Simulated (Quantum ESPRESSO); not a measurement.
# MgS (Niningerite): zone-centre phonons, part 3 of 5

Which modes does MgS (Niningerite) have at the zone centre?

Quantum ESPRESSO 7.5; DFT PBEsol, scalar-relativistic, plane waves, GBRV ultrasoft pseudopotentials.

So far. Step 5 (Linear response at Γ): The acoustic modes at Γ come out as far as 16.2 cm⁻¹ from zero, where they should vanish, a sizeable error of basis and grid or of the response kernel of this functional; the Born charges miss their sum rule by 0.0099 e, which is good. Step 6 (Zone-centre analysis): The rule also moves an optical mode by 0.6 cm⁻¹.

**7. A frozen mode**

The atoms are moved along one mode, by 0.015 Å at most in any Cartesian component, and the restoring forces give its frequency without the response code: a check of the response kernel of this functional.

Contents of frozen.in:

```
&CONTROL
  calculation = 'scf'
  prefix      = 'x'
  outdir      = './tmp'
  pseudo_dir  = './pseudo'
  tprnfor     = .true.
/
&SYSTEM
  ibrav       = 2
  celldm(1)   = 9.78829388
  nat         = 2
  ntyp        = 2
  ecutwfc     = 55.0
  ecutrho     = 440.0
  occupations = 'fixed'
  nbnd        = 10
/
&ELECTRONS
  conv_thr         = 1.0d-11
  mixing_beta      = 0.7
  electron_maxstep = 100
/
ATOMIC_SPECIES
 Mg     24.3050  Mg.upf
 S      32.0600  S.upf
ATOMIC_POSITIONS crystal
 Mg    -0.002895897   0.002895897  -0.002895897
 S      0.502195481   0.497804519   0.502195481
K_POINTS automatic
 8 8 8 0 0 0
```

On the command line:

```bash
$ OMP_NUM_THREADS=1 mpirun -n 4 pw.x -nk 4 -in frozen.in > frozen.out
```

The log of the run:

```text
[banners, grids, parts of the stress and lines that vanish by symmetry left out]
[banner, memory and clock lines left out]
Program PWSCF v.7.5

     G-vector sticks info

     bravais-lattice index     =            2
     lattice parameter (alat)  =       9.7883  a.u.
     unit-cell volume          =     234.4558 (a.u.)^3
     number of atoms/cell      =            2
     number of atomic types    =            2
     number of electrons       =        16.00
     number of Kohn-Sham states=           10
     kinetic-energy cutoff     =      55.0000  Ry
     charge density cutoff     =     440.0000  Ry
     scf convergence threshold =      1.0E-11
     mixing beta               =       0.7000
     number of iterations used =            8  plain     mixing
     Exchange-correlation= SLA  PW   PSX  PSC
                           (   1   4  10   8   0   0   0)

     celldm(1)=   9.788294  celldm(2)=   0.000000  celldm(3)=   0.000000
     celldm(4)=   0.000000  celldm(5)=   0.000000  celldm(6)=   0.000000

     crystal axes: (cart. coord. in units of alat)
               a(1) = (  -0.500000   0.000000   0.500000 )
               a(2) = (   0.000000   0.500000   0.500000 )
               a(3) = (  -0.500000   0.500000   0.000000 )

     reciprocal axes: (cart. coord. in units 2 pi/alat)
               b(1) = ( -1.000000 -1.000000  1.000000 )
               b(2) = (  1.000000  1.000000  1.000000 )
               b(3) = ( -1.000000  1.000000 -1.000000 )

     PseudoPot. # 1 for Mg read from file:
     ./pseudo/Mg.upf
     Pseudo is Ultrasoft, Zval = 10.0
     Using radial grid of  821 points,  7 beta functions with:
                l(1) =   0
                l(2) =   0
                l(3) =   0
                l(4) =   1
                l(5) =   1
                l(6) =   2
                l(7) =   2
     Q(r) pseudized with  8 coefficients,  rinner =    1.200   1.200   1.200
                                                       1.200   1.200

     PseudoPot. # 2 for S  read from file:
     ./pseudo/S.upf
     Pseudo is Ultrasoft + core correction, Zval =  6.0
     Using radial grid of  907 points,  6 beta functions with:
                l(1) =   0
                l(2) =   0
                l(3) =   1
                l(4) =   1
                l(5) =   2
                l(6) =   2
     Q(r) pseudized with  8 coefficients,  rinner =    1.300   1.300   1.300
                                                       1.300   1.300

     atomic species   valence    mass     pseudopotential
     Mg               10.00    24.30500     Mg( 1.00)
     S                 6.00    32.06000     S ( 1.00)

      8 Sym. Ops. (no inversion) found

   Cartesian axes

     site n.     atom                  positions (alat units)
         1        Mg     tau(   1) = (   0.0028959   0.0000000   0.0000000  )
         2        S      tau(   2) = (  -0.5021955   0.5000000   0.5000000  )

     number of k points=    59
                       cart. coord. in units 2pi/alat
        k(    1) = (   0.0000000   0.0000000   0.0000000), wk =   0.0039062
        k(    2) = (  -0.1250000   0.1250000  -0.1250000), wk =   0.0312500
        k(    3) = (  -0.2500000   0.2500000  -0.2500000), wk =   0.0312500
        [... further k-points left out ...]

     Dense  grid:    36613 G-vectors     FFT dimensions: (  48,  48,  48)

     Smooth grid:    12939 G-vectors     FFT dimensions: (  36,  36,  36)

     Initial potential from superposition of free atoms

     starting charge      15.6997, renormalised to      16.0000
     Starting wfcs are    9 randomized atomic wfcs +    1 random wfcs

     per-process dynamical memory:    55.2 Mb

     Self-consistent Calculation

     iteration #  1     ecut=    55.00 Ry     beta= 0.70
     Davidson diagonalization with overlap
     ethr =  1.00E-02,  avg # of iterations =  5.6

     Threshold (ethr) on eigenvalues was too large:
     Diagonalizing with lowered threshold

     Davidson diagonalization with overlap
     ethr =  9.83E-04,  avg # of iterations =  1.1

     total energy              =    -149.30132084 Ry
     estimated scf accuracy    <       0.15522675 Ry

     iteration #  2     ecut=    55.00 Ry     beta= 0.70
     Davidson diagonalization with overlap
     ethr =  9.70E-04,  avg # of iterations =  2.2

     total energy              =    -149.34251691 Ry
     estimated scf accuracy    <       0.02214731 Ry

     iteration #  3     ecut=    55.00 Ry     beta= 0.70
     Davidson diagonalization with overlap
     ethr =  1.38E-04,  avg # of iterations =  2.5

     total energy              =    -149.34628648 Ry
     estimated scf accuracy    <       0.00044873 Ry

     iteration #  4     ecut=    55.00 Ry     beta= 0.70
     Davidson diagonalization with overlap
     ethr =  2.80E-06,  avg # of iterations =  5.7

     total energy              =    -149.34635030 Ry
     estimated scf accuracy    <       0.00003918 Ry

     iteration #  5     ecut=    55.00 Ry     beta= 0.70
     Davidson diagonalization with overlap
     ethr =  2.45E-07,  avg # of iterations =  2.1

     total energy              =    -149.34636031 Ry
     estimated scf accuracy    <       0.00000037 Ry

     iteration #  6     ecut=    55.00 Ry     beta= 0.70
     Davidson diagonalization with overlap
     ethr =  2.33E-09,  avg # of iterations =  4.8

     total energy              =    -149.34636073 Ry
     estimated scf accuracy    <       0.00000002 Ry

     iteration #  7     ecut=    55.00 Ry     beta= 0.70
     Davidson diagonalization with overlap
     ethr =  1.16E-10,  avg # of iterations =  2.9

     total energy              =    -149.34636073 Ry
     estimated scf accuracy    <          3.6E-09 Ry

     iteration #  8     ecut=    55.00 Ry     beta= 0.70
     Davidson diagonalization with overlap
     ethr =  2.25E-11,  avg # of iterations =  2.5

     total energy              =    -149.34636073 Ry
     estimated scf accuracy    <          6.4E-11 Ry

     iteration #  9     ecut=    55.00 Ry     beta= 0.70
     Davidson diagonalization with overlap
     ethr =  3.97E-13,  avg # of iterations =  4.4

     End of self-consistent calculation

          k = 0.0000 0.0000 0.0000 (  1639 PWs)   bands (ev):

   -67.9996 -34.9569 -34.9568 -34.9568  -6.4213   6.3351   6.3363   6.3363
    10.0357  14.1417

          k =-0.1250 0.1250-0.1250 (  1606 PWs)   bands (ev):

   -67.9996 -34.9579 -34.9570 -34.9570  -6.2646   5.2590   6.2299   6.2306
    10.8394  13.8337

     [... levels at further k-points left out ...]

     highest occupied, lowest unoccupied level (ev):     6.3363    9.0694

!    total energy              =    -149.34636073 Ry
     estimated scf accuracy    <          9.0E-12 Ry

     The total energy is the sum of the following terms:
     one-electron contribution =     -98.05692898 Ry
     hartree contribution      =      50.89017171 Ry
     xc contribution           =     -25.11989018 Ry
     ewald contribution        =     -77.05971328 Ry

     convergence has been achieved in   9 iterations

     Forces acting on atoms (cartesian axes, Ry/au):

     atom    1 type  1   force =    -0.00309076   -0.00000000    0.00000000
     atom    2 type  2   force =     0.00309076    0.00000000   -0.00000000

     Total force =     0.004371     Total SCF correction =     0.000000

     XML data file, charge density, pseudopotentials, collected wavefunctions
```

Run time: 7.3 s. Hardware: 4 MPI ranks of Arm Neoverse V2, shared host.

This step gave:

| Property | Result |
| --- | --- |
| frequency from the forces | 243.5 cm⁻¹ |
| frequency from linear response | 243 cm⁻¹ |

The forces give 243.5 cm⁻¹ against 243.0 cm⁻¹ from linear response after the sum rule and 242.4 cm⁻¹ before it.

**8. Modes along a direction of q (1 0 0)**

A longitudinal polar mode sets up a macroscopic field that stiffens it; the term hangs on the direction from which q goes to zero.

Contents of dynmat.in:

```
&INPUT
  fildyn = 'g.dyn'
  asr    = 'simple'
  fileig = 'dynmat.eig'
  q(1)   = 1.0
  q(2)   = 0.0
  q(3)   = 0.0
/
```

On the command line:

```bash
$ dynmat.x -in dynmat.in > dynmat.out
```

The log of the run:

```text
[banner, memory and clock lines left out]
Program DYNMAT v.7.5

     Reading Dynamical Matrix from file g.dyn
     ...Force constants read
     ...epsilon and Z* read

     Polarizability (A^3 units)
     multiply by 0.395654 for Clausius-Mossotti correction
        12.669105   -0.000000   -0.000000
        -0.000000   12.669105    0.000000
        -0.000000    0.000000   12.669105

     IR activities are in (D/A)^2/amu units

# mode   [cm-1]    [THz]      IR
    1     -0.00   -0.0000    0.0000
    2     -0.00   -0.0000    0.0000
    3     -0.00   -0.0000    0.0000
    4    243.01    7.2852    8.9722
    5    243.01    7.2852    8.9722
    6    397.14   11.9059    8.9722
```

Wall time 0.46 s (1 thread).

This step gave:

```
highest mode moved by the LO-TO term : 397.1 cm⁻¹
```

Zone-centre frequencies as printed; negative means imaginary. Modes:

```csv
mode,frequency (cm⁻¹)
1,0
2,0
3,0
4,243
5,243
6,397.1
```

The field moves one mode, from 243 to 397 cm⁻¹; the others stay.

**9. Self-consistent run for the response, volume × 0.94**

Bonds stiffen under compression, so frequencies follow the volume; the atoms are not relaxed anew.

Contents of scf.in:

```
&CONTROL
  calculation = 'scf'
  prefix      = 'x'
  outdir      = './tmp'
  pseudo_dir  = './pseudo'
  tprnfor     = .true.
  tstress     = .true.
/
&SYSTEM
  ibrav       = 2
  celldm(1)   = 9.58847672
  nat         = 2
  ntyp        = 2
  ecutwfc     = 55.0
  ecutrho     = 440.0
  occupations = 'fixed'
  nbnd        = 10
/
&ELECTRONS
  conv_thr         = 1.0d-12
  mixing_beta      = 0.7
  electron_maxstep = 100
/
ATOMIC_SPECIES
 Mg     24.3050  Mg.upf
 S      32.0600  S.upf
ATOMIC_POSITIONS crystal
 Mg     0.000000000   0.000000000   0.000000000
 S      0.500000000   0.500000000   0.500000000
K_POINTS automatic
 8 8 8 0 0 0
```

On the command line:

```bash
$ OMP_NUM_THREADS=1 mpirun -n 4 pw.x -nk 4 -in scf.in > scf.out
```

The log of the run:

```text
[banners, grids, parts of the stress and lines that vanish by symmetry left out]
[banner, memory and clock lines left out]
Program PWSCF v.7.5

[...]
kinetic-energy cutoff     =      55.0000  Ry
     charge density cutoff     =     440.0000  Ry
     scf convergence threshold =      1.0E-12
[...]
Exchange-correlation= SLA  PW   PSX  PSC
                           (   1   4  10   8   0   0   0)
[...]
48 Sym. Ops., with inversion, found
[...]
number of k points=    29
[...]
End of self-consistent calculation
[...]
highest occupied, lowest unoccupied level (ev):     7.0773    9.9313
!    total energy              =    -149.34390531 Ry
[...]
convergence has been achieved in  10 iterations
[...]
atom    1 type  1   force =     0.00000000    0.00000000    0.00000000
     atom    2 type  2   force =     0.00000000    0.00000000    0.00000000
     Total force =     0.000000     Total SCF correction =     0.000000
[...]
total   stress  (Ry/bohr**3)                   (kbar)     P=       55.31
[...]
XML data file, charge density, pseudopotentials, collected wavefunctions
```

Run time: 5.3 s. Hardware: 4 MPI ranks; 21 s of CPU time.

Read from the output:

```
volume per atom   : 16.33 Å³
pressure          : 5.531 GPa
gap on the k-mesh : 2.854 eV
```

(Part 3 of 5 ends here.)

[Host names and launcher messages were left out of these logs when they were recorded.]

[Logs are printed without paths, hosts, clocks, repeated set-up lines and the standing remarks that a program may print on its own settings, such as how far it seeks lower states.]

[Hosts, paths, dates, database ids (printed as entryN), source tags and the programs' standing remarks are cut or masked in the printed files.]
